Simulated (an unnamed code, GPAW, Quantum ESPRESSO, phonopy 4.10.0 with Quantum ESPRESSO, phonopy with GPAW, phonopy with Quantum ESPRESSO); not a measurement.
# Ca3Sc (Pm-3m): modes at Γ in several programs

Is this structure of Ca3Sc (Pm-3m) stable at the zone centre, and do the programs agree?

Calculated with Quantum ESPRESSO 7.5; DFT PBE, scalar-relativistic, plane waves, SSSP efficiency pseudopotentials (first level).

The structure was built from a prototype and need not be the compound's stable phase.

### Step 1. The starting structure

Symmetry: Pm-3m, No. 221, cubic system. The conventional cell has a = 5.253 Å, b = 5.253 Å, c = 5.253 Å, α = 90.00°, β = 90.00°, γ = 90.00°. Nearest to Sc lie 12 Ca at 3.71 Å. Ca has 8 Ca at 3.71 Å and 4 Sc at 3.71 Å nearest. Farther neighbours are not listed.

### Step 2. A probe with smearing

A cheap run with smearing and empty bands tells whether the crystal has a gap, which sets the smearing width and the k meshes later on.

This step: DFT PBE, scalar-relativistic, plane waves, PAW; PAW set soft_1 (unnamed code).

input.yaml

```yaml
crystal:
  lattice:
    - [5.25310474, 0.0, 0.0]
    - [0.0, 5.25310474, 0.0]
    - [0.0, 0.0, 5.25310474]
  atoms:
    - { symbol: Sc, position: [0.0, 0.0, 0.0] }
    - { symbol: Ca, position: [0.0, 0.5, 0.5] }
    - { symbol: Ca, position: [0.5, 0.0, 0.5] }
    - { symbol: Ca, position: [0.5, 0.5, 0.0] }
kpoints:
  mp_grid: { grid: [4, 4, 4] }
hamiltonian:
  xc: pbe
  pseudopotentials: { kind: paw, paw: { folder: soft_1 } }
scf:
  occupations: { method: gaussian, width: 0.1 }
output:
  forces: true
  stress: true
  eigenvalues: true
```

On the command line:

```
> dft run input.yaml --threads 4 --pin off --max-ram 9216MiB --backend cpu --events-out ev --progress --plain --runs-dir out
```

Numbers of over 12 decimals in the logs are rounded to 6 here.

Log:

```text
Engine: dft, aarch64-unknown-linux-gnu
Pseudopotentials: kind: paw
Pseudopotential: Sc, paw, valence charge 11, recommended cutoff 420 eV (normal), soft_1/Sc.paw
Pseudopotential: Ca, paw, valence charge 10, recommended cutoff 420 eV (normal), soft_1/Ca.paw
Functional definition: PBE
  parameter kappa = 0.804
  parameter beta = 0.066725
  exchange = pbe_x(kappa = kappa, mu = beta*pi^2/3)
  correlation = pbe_c(beta = beta)
Crystal: 4 atoms, lattice volume = 144.960 Å³
Basis set: ecut = 420 eV, 2897 PW (Γ), exchange–correlation on 72×72×72 points (8 copies of the dense FFT grid, shifted against one another)
Bands: 25, of which v1, the nominal top of the filled ones, is band 21 counted from 1 (20 counted from 0)
Symmetry: 48 space group operations
Space group: Pm-3m (ITA 221), of the structure as read, at distance tolerance 5.3e-5 Å
k-points: 10 of 64
[...]
E_smearing   = -0.034250  (= −TS)
  E_closure    = 0.000000  (closes the sum)
  Σ components = -7585.650937   (vs F -7585.650937, Δ=0.00e0)
--- Forces (eV/Å), atoms counted from 1 ---
  atom   1  Sc    -0.00000000     0.00000000    -0.00000000
  atom   2  Ca     0.00000000     0.00000000     0.00000000
  atom   3  Ca     0.00000000    -0.00000000     0.00000000
  atom   4  Ca     0.00000000     0.00000000     0.00000000
  max |Σ_I F_I| component: 6.28e-29 eV/Å
--- Stress (GPa, compression-positive) ---
        0.430433      -0.000000       0.000000
       -0.000000       0.430433       0.000000
       -0.000000       0.000000       0.430433
  P = ⅓ Tr σ = 0.4304 GPa (4.304 kbar)
--- Band table (eV; the first three rows and the last of 10) ---
  k-point 0: bands = [... 17 lower, 5.1536, 5.1536, 5.2403, 6.0183, 6.0183, 6.0183, 7.1443, 7.1443]
  k-point 1: bands = [... 17 lower, 4.5090, 5.3877, 5.5362, 6.0813, 6.0813, 6.1717, 6.9091, 6.9091]
  k-point 2: bands = [... 17 lower, 3.2036, 5.6740, 6.0690, 6.1833, 6.1833, 6.3888, 6.6695, 6.6695]
  k-point 9: bands = [... 17 lower, 4.8237, 4.8237, 4.8237, 5.8557, 5.8557, 5.8557, 5.9929, 6.9255]
[key lines of the parts left out:]
SCF converged after 10 iterations
Free energy (F): -7585.650937 eV
Fermi energy:    5.952005 eV
```

Run time: 0.88 s. Hardware: 4 threads of Arm Neoverse V1, shared host; peak memory 0.4 GiB.

Numbers from this step:

| Property | Result |
| --- | --- |
| pressure | 0.4304 GPa |
| volume per atom | 36.24 Å³ |
| gap on the k-mesh | 0 eV |

No gap opens on this mesh, so smearing is kept; the start stands at 0.43 GPa.

### Step 3. Relaxing the cell, Quantum ESPRESSO PBE

A level has its own equilibrium cell, which is sought here; levels that aren't relaxed below take the first one's cell. Plane waves with SSSP efficiency potentials: the basis doesn't move with the atoms and converges with the cutoff.

This step: DFT PBE, scalar-relativistic, plane waves, SSSP efficiency pseudopotentials (Quantum ESPRESSO 7.5).

relax.py

```python
import os
import numpy as np
from ase.io import read, write
from ase.calculators.espresso import Espresso, EspressoProfile
from ase.constraints import FixSymmetry
from ase.optimize import BFGS
from ase.filters import FrechetCellFilter

def calculator(label):
    return Espresso(profile=EspressoProfile(command='mpirun -n 4 pw.x -nk 4', pseudo_dir=os.path.abspath('pseudo')), directory=label,
                    pseudopotentials={'Sc': 'Sc.upf', 'Ca': 'Ca.upf'}, kpts=(8, 8, 8),
                    input_data=dict(ecutwfc=61.0, ecutrho=488.0, occupations='smearing', smearing='fd', degauss=0.00735, conv_thr=1e-10,
                                    mixing_beta=0.7, electron_maxstep=200, tprnfor=True, tstress=True, disk_io='none'))

atoms = read('POSCAR')
atoms.set_constraint(FixSymmetry(atoms, symprec=1e-3))
atoms.calc = calculator('relax')
opt = BFGS(FrechetCellFilter(atoms), trajectory='relax.traj')
if not opt.run(fmax=0.002, steps=80):
    raise RuntimeError('relaxation not converged')
print('cell', atoms.cell.cellpar().round(4), 'volume per atom', round(atoms.get_volume() / len(atoms), 4))
```

POSCAR

```
Sc Ca
 1.0000000000000000
     5.2531047400000004    0.0000000000000000    0.0000000000000000
     0.0000000000000000    5.2531047400000004    0.0000000000000000
     0.0000000000000000    0.0000000000000000    5.2531047400000004
 Sc  Ca 
   1   3
Direct
  0.0000000000000000  0.0000000000000000  0.0000000000000000
  0.0000000000000000  0.5000000000000000  0.5000000000000000
  0.5000000000000000  0.0000000000000000  0.5000000000000000
  0.5000000000000000  0.5000000000000000  0.0000000000000000
```

On the command line:

```
> python relax.py
```

Log:

```text
[clock times left out]
Step          Energy          fmax
BFGS:    0    -4307.427428        0.091404
BFGS:    1    -4307.427779        0.086231
BFGS:    2    -4307.430651        0.001185
cell [ 5.2835  5.2835  5.2835 90.     90.     90.    ] volume per atom 36.8726
```

Relaxation path:

```tsv
step	energy less that of the first step (eV)	volume (Å³)
1	0.0000	144.96
2	-0.0004	145.10
3	-0.0032	147.49
```

```tsv
conventional cell, symmetrised	before	after	change
a (Å)	5.253	5.283	+0.6 %
b (Å)	5.253	5.283	+0.6 %
c (Å)	5.253	5.283	+0.6 %
volume (Å³/atom)	36.24	36.87	+1.7 %
```

Final coordinates:

```xyz
4
Lattice="5.2835 0.0000 0.0000 0.0000 5.2835 0.0000 0.0000 0.0000 5.2835" Properties=species:S:1:pos:R:3 pbc="T T T"
Sc    0.0000    0.0000    0.0000
Ca    0.0000    2.6417    2.6417
Ca    2.6417    0.0000    2.6417
Ca    2.6417    2.6417    0.0000
```

Worked out from the results:

```
volume per atom : 36.87 Å³
```

The cutoff is raised for this step, since the stress converges more slowly than the forces and a low one would shrink the cell.

### Step 4. Displaced cells, Quantum ESPRESSO PBE (own cell)

At the zone centre all cells move alike, so single atoms of the unit cell are moved, by 0.03 Å along the few directions that symmetry leaves unlike.

forces.py

```python
import os
import numpy as np
from ase.io import read, write
from ase.calculators.espresso import Espresso, EspressoProfile
from glob import glob

def calculator(label):
    return Espresso(profile=EspressoProfile(command='mpirun -n 4 pw.x -nk 4', pseudo_dir=os.path.abspath('pseudo')), directory=label,
                    pseudopotentials={'Sc': 'Sc.upf', 'Ca': 'Ca.upf'}, kpts=(8, 8, 8),
                    input_data=dict(ecutwfc=45.0, ecutrho=360.0, occupations='smearing', smearing='fd', degauss=0.00735, conv_thr=1e-10,
                                    mixing_beta=0.7, electron_maxstep=200, tprnfor=True, tstress=False, disk_io='none'))

forces = []
for name in sorted(glob('POSCAR-*')):
    atoms = read(name, format='vasp')
    atoms.calc = calculator(name.replace('POSCAR', 'disp'))
    forces.append(atoms.get_forces())
    print(name, 'energy', round(atoms.get_potential_energy(), 6), 'eV  largest force', round(float(abs(forces[-1]).max()), 5), 'eV/A', flush=True)
np.save('forces.npy', np.array(forces))
```

POSCAR

```
Sc Ca
 1.0000000000000000
     5.2834929999999991    0.0000000000000000    0.0000000000000000
     0.0000000000000000    5.2834929999999991    0.0000000000000000
     0.0000000000000000    0.0000000000000000    5.2834929999999991
 Sc  Ca 
   1   3
Direct
  0.0000000000000000  0.0000000000000000  0.0000000000000000
  0.0000000000000000  0.5000000000000000  0.5000000000000000
  0.5000000000000000  0.0000000000000000  0.5000000000000000
  0.5000000000000000  0.5000000000000000  0.0000000000000000
```

displace.py

```python
import phonopy
from phonopy.interface.calculator import read_crystal_structure, write_supercells_with_displacements

cell, info = read_crystal_structure('POSCAR', interface_mode='vasp')
ph = phonopy.Phonopy(cell, supercell_matrix=[1, 1, 1], primitive_matrix='P')
ph.generate_displacements(distance=0.03)
write_supercells_with_displacements('vasp', ph.supercell, ph.supercells_with_displacements)
ph.save('phonopy_disp.yaml')
print(len(ph.supercells_with_displacements), 'displaced supercells of', len(ph.supercell), 'atoms')
```

On the command line:

```
> python displace.py
> python forces.py
```

Log:

```text
POSCAR-001 energy -4307.42563 eV  largest force 0.06884 eV/A
POSCAR-002 energy -4307.425374 eV  largest force 0.06768 eV/A
```

The largest force component is 0.069 eV/Å. The forces are taken at 45 Ry, well under the cutoff of the relaxation, so they carry a larger basis error.

### Step 5. From forces to phonons, Quantum ESPRESSO PBE (own cell)

Forces over shifts give the constants, symmetry fills in the rest, and the drift of the forces is removed so that the acoustic modes vanish at Γ.

phonons.py

```python
import numpy as np
import phonopy

ph = phonopy.load('phonopy_disp.yaml', produce_fc=False, is_nac=False)
f = np.load('forces.npy')
ph.forces = f - f.mean(axis=1, keepdims=True)
ph.produce_force_constants()
ph.symmetrize_force_constants()
ph.run_qpoints([[0, 0, 0]])
print('THz', np.round(ph.qpoints.frequencies[0], 3))
ph.set_irreps([0, 0, 0], degeneracy_tolerance=0.05)
ph.show_irreps()
```

On the command line:

```
> python phonons.py
```

Log:

```text
THz [-0.    -0.     0.     4.039  4.039  4.039  4.069  4.069  4.069  5.484
  5.484  5.484]

-------------------------------
  Irreducible representations
-------------------------------
q-point: [0. 0. 0.]
Point group: m-3m
Point group at q-point: m-3m

Original rotation matrices:

     1         2         3         4         5         6
 --------  --------  --------  --------  --------  --------
  1  0  0  -1  0  0   0 -1  0   0  1  0  -1  0  0   1  0  0
  0  1  0   0 -1  0   1  0  0  -1  0  0   0 -1  0   0  1  0
  0  0  1   0  0 -1   0  0  1   0  0 -1   0  0  1   0  0 -1

     7         8         9        10        11        12
 --------  --------  --------  --------  --------  --------
  0  1  0   0 -1  0   1  0  0  -1  0  0   0 -1  0   0  1  0
 -1  0  0   1  0  0   0 -1  0   0  1  0  -1  0  0   1  0  0
  0  0  1   0  0 -1   0  0 -1   0  0  1   0  0 -1   0  0  1

    13        14        15        16        17        18
 --------  --------  --------  --------  --------  --------
 -1  0  0   1  0  0   0  1  0   0 -1  0   0  0  1   0  0 -1
  0  1  0   0 -1  0   1  0  0  -1  0  0   1  0  0  -1  0  0
  0  0 -1   0  0  1   0  0 -1   0  0  1   0  1  0   0 -1  0

    19        20        21        22        23        24
 --------  --------  --------  --------  --------  --------
  0  0  1   0  0 -1   0  0  1   0  0 -1   0  0  1   0  0 -1
  0 -1  0   0  1  0  -1  0  0   1  0  0   0  1  0   0 -1  0
  1  0  0  -1  0  0   0 -1  0   0  1  0  -1  0  0   1  0  0

    25        26        27        28        29        30
 --------  --------  --------  --------  --------  --------
  0  0 -1   0  0  1   0  0 -1   0  0  1   0  0 -1   0  0  1
  1  0  0  -1  0  0   0 -1  0   0  1  0  -1  0  0   1  0  0
  0 -1  0   0  1  0  -1  0  0   1  0  0   0  1  0   0 -1  0

    31        32        33        34        35        36
 --------  --------  --------  --------  --------  --------
  0  0 -1   0  0  1   0  1  0   0 -1  0   1  0  0  -1  0  0
[...]
37        38        39        40        41        42
 --------  --------  --------  --------  --------  --------
[...]
43        44        45        46        47        48
 --------  --------  --------  --------  --------  --------
[...]
Transformation matrix:

 1.000  0.000  0.000
 0.000  1.000  0.000
 0.000  0.000  1.000

Rotation matrices after transformation matrix:

     E         i        C4        S4       C4^2       sgh
 --------  --------  --------  --------  --------  --------
[...]
C4        S4       C4^2       sgh       C2        sgd
 --------  --------  --------  --------  --------  --------
[...]
C4^2       sgh       C2        sgd       C3        S6
 --------  --------  --------  --------  --------  --------
[...]
C2        sgd       C3        S6        C4        S4
 --------  --------  --------  --------  --------  --------
[...]
C3        S6        C2        sgd       C3        S6
 --------  --------  --------  --------  --------  --------
[...]
C4        S4        C3        S6        C4        S4
 --------  --------  --------  --------  --------  --------
[...]
0  1  0   0 -1  0   0  0  1   0  0 -1   0  0  1   0  0 -1
  1  0  0  -1  0  0   1  0  0  -1  0  0   0 -1  0   0  1  0

    C3        S6        C2        sgd       C3        S6
 --------  --------  --------  --------  --------  --------
  0 -1  0   0  1  0  -1  0  0   1  0  0   0 -1  0   0  1  0
  0  0  1   0  0 -1   0  0  1   0  0 -1   0  0 -1   0  0  1
 -1  0  0   1  0  0   0  1  0   0 -1  0   1  0  0  -1  0  0

    C2        sgd       C3        S6        C4        S4
 --------  --------  --------  --------  --------  --------
 -1  0  0   1  0  0   0  1  0   0 -1  0   1  0  0  -1  0  0
  0  0 -1   0  0  1   0  0 -1   0  0  1   0  0 -1   0  0  1
  0 -1  0   0  1  0  -1  0  0   1  0  0   0  1  0   0 -1  0

Character table:

  1 (  -0.000): T1u
    ( 3,   0.0) ( 3, 180.0) ( 1,   0.0) ( 1, 180.0) ( 1, 180.0) ( 1,   0.0)
    ( 1,   0.0) ( 1, 180.0) ( 1, 180.0) ( 1,   0.0) ( 1, 180.0) ( 1,   0.0)
    ( 1, 180.0) ( 1,   0.0) ( 1, 180.0) ( 1,   0.0) ( 0,   0.0) ( 0,   0.0)
    ( 1, 180.0) ( 1,   0.0) ( 0,   0.0) ( 0,   0.0) ( 1,   0.0) ( 1, 180.0)
    ( 0,   0.0) ( 0,   0.0) ( 1, 180.0) ( 1,   0.0) ( 0,   0.0) ( 0,   0.0)
    ( 1,   0.0) ( 1, 180.0) ( 0,   0.0) ( 0,   0.0) ( 1,   0.0) ( 1, 180.0)
    ( 0,   0.0) ( 0,   0.0) ( 1, 180.0) ( 1,   0.0) ( 0,   0.0) ( 0,   0.0)
    ( 1, 180.0) ( 1,   0.0) ( 0,   0.0) ( 0,   0.0) ( 1,   0.0) ( 1, 180.0)

  4 (   4.039): Not found. Try adjusting tolerance value in IRREPS.
    ( 6,   0.0) ( 6, 180.0) ( 0,   0.0) ( 0,   0.0) ( 2, 180.0) ( 2,   0.0)
    ( 0,   0.0) ( 0,   0.0) ( 2, 180.0) ( 2,   0.0) ( 0,   0.0) ( 0,   0.0)
    ( 2, 180.0) ( 2,   0.0) ( 0,   0.0) ( 0,   0.0) ( 0,   0.0) ( 0,   0.0)
    ( 0,   0.0) ( 0,   0.0) ( 0,   0.0) ( 0,   0.0) ( 0,   0.0) ( 0,   0.0)
    ( 0,   0.0) ( 0,   0.0) ( 0,   0.0) ( 0,   0.0) ( 0,   0.0) ( 0,   0.0)
    ( 0,   0.0) ( 0,   0.0) ( 0,   0.0) ( 0,   0.0) ( 0,   0.0) ( 0,   0.0)
    ( 0,   0.0) ( 0,   0.0) ( 0,   0.0) ( 0,   0.0) ( 0,   0.0) ( 0,   0.0)
    ( 0,   0.0) ( 0,   0.0) ( 0,   0.0) ( 0,   0.0) ( 0,   0.0) ( 0,   0.0)

 10 (   5.484): T1u
    ( 3,   0.0) ( 3, 180.0) ( 1,   0.0) ( 1, 180.0) ( 1, 180.0) ( 1,   0.0)
    ( 1,   0.0) ( 1, 180.0) ( 1, 180.0) ( 1,   0.0) ( 1, 180.0) ( 1,   0.0)
    ( 1, 180.0) ( 1,   0.0) ( 1, 180.0) ( 1,   0.0) ( 0,   0.0) ( 0,   0.0)
    ( 1, 180.0) ( 1,   0.0) ( 0,   0.0) ( 0,   0.0) ( 1,   0.0) ( 1, 180.0)
    ( 0,   0.0) ( 0,   0.0) ( 1, 180.0) ( 1,   0.0) ( 0,   0.0) ( 0,   0.0)
    ( 1,   0.0) ( 1, 180.0) ( 0,   0.0) ( 0,   0.0) ( 1,   0.0) ( 1, 180.0)
    ( 0,   0.0) ( 0,   0.0) ( 1, 180.0) ( 1,   0.0) ( 0,   0.0) ( 0,   0.0)
    ( 1, 180.0) ( 1,   0.0) ( 0,   0.0) ( 0,   0.0) ( 1,   0.0) ( 1, 180.0)
```

Numbers from this step:

```
highest optical zone-centre mode (no LO-TO term) : 182.9 cm⁻¹
lowest optical zone-centre mode                  : 134.7 cm⁻¹
```

No LO-TO term; unit eigenvectors of the mass-weighted matrix. Modes at Γ, with each element's share of the kinetic energy:

```tsv
mode	frequency (cm⁻¹)	Sc %	Ca %
1	0.0	27	73
2	0.0	27	73
3	0.0	27	73
4	134.7	68	32
5	134.7	68	32
6	134.7	68	32
7	135.7	0	100
8	135.7	0	100
9	135.7	0	100
10	182.9	4	96
11	182.9	4	96
12	182.9	4	96
```

Displacements in mode 6 (134.7 cm⁻¹), the largest set to 1:
```
Sc1  0.00  0.37  1.00
Ca2  0.00 -0.09 -0.25
Ca3  0.00 -0.23 -0.25
Ca4  0.00 -0.09 -0.63
```

Displacements in mode 11 (182.9 cm⁻¹), the largest set to 1:
```
Sc1  0.00  0.08  0.27
Ca2  0.00 -0.19 -0.65
Ca3  0.00  0.29 -0.65
Ca4  0.00 -0.19  1.00
```

The lowest optical mode at Γ lies at 135 cm⁻¹.

### Step 6. Displaced cells, GPAW PBE

Plane waves don't move with the atoms and converge with the cutoff; the PAW setups add fixed atomic parts.

This step: DFT PBE, scalar-relativistic, plane waves, GPAW PAW setups (GPAW 26.7.0).

forces.py

```python
import os
import numpy as np
from ase.io import read, write
from gpaw import GPAW, PW, FermiDirac
from glob import glob
from ase.parallel import parprint, world

def calculator(label):
    return GPAW(mode=PW(500), xc='PBE', kpts={'size': (8, 8, 8), 'gamma': True}, occupations=FermiDirac(0.1),
                convergence={'forces': 1e-4, 'density': 1e-7}, maxiter=200, txt=label + '.txt')

forces = []
for name in sorted(glob('POSCAR-*')):
    atoms = read(name, format='vasp')
    atoms.calc = calculator(name.replace('POSCAR', 'disp'))
    forces.append(atoms.get_forces())
    parprint(name, 'energy', round(atoms.get_potential_energy(), 6), 'eV  largest force', round(float(abs(forces[-1]).max()), 5), 'eV/A', flush=True)
if world.rank == 0:
    np.save('forces.npy', np.array(forces))
```

POSCAR is that of step 4.

displace.py is that of step 4.

On the command line:

```
> python displace.py
> mpirun -n 4 gpaw python forces.py
```

Log:

```text
POSCAR-001 energy -9.955428 eV  largest force 0.06908 eV/A
POSCAR-002 energy -9.955165 eV  largest force 0.06807 eV/A
```

Numbers from this step:

```
net force left over, by displaced cell : 0, 4.00e-5 eV/Å
```

The largest force component is 0.069 eV/Å.

(Continued in part 2 of 2.)

[Host names and launcher messages were left out of these logs when they were recorded.]

[Logs are printed without paths, hosts, clocks, repeated set-up lines and the standing remarks that a program may print on its own settings, such as how far it seeks lower states.]

[Hosts, paths, dates, database ids (printed as entryN), source tags and the programs' standing remarks are cut or masked in the printed files.]
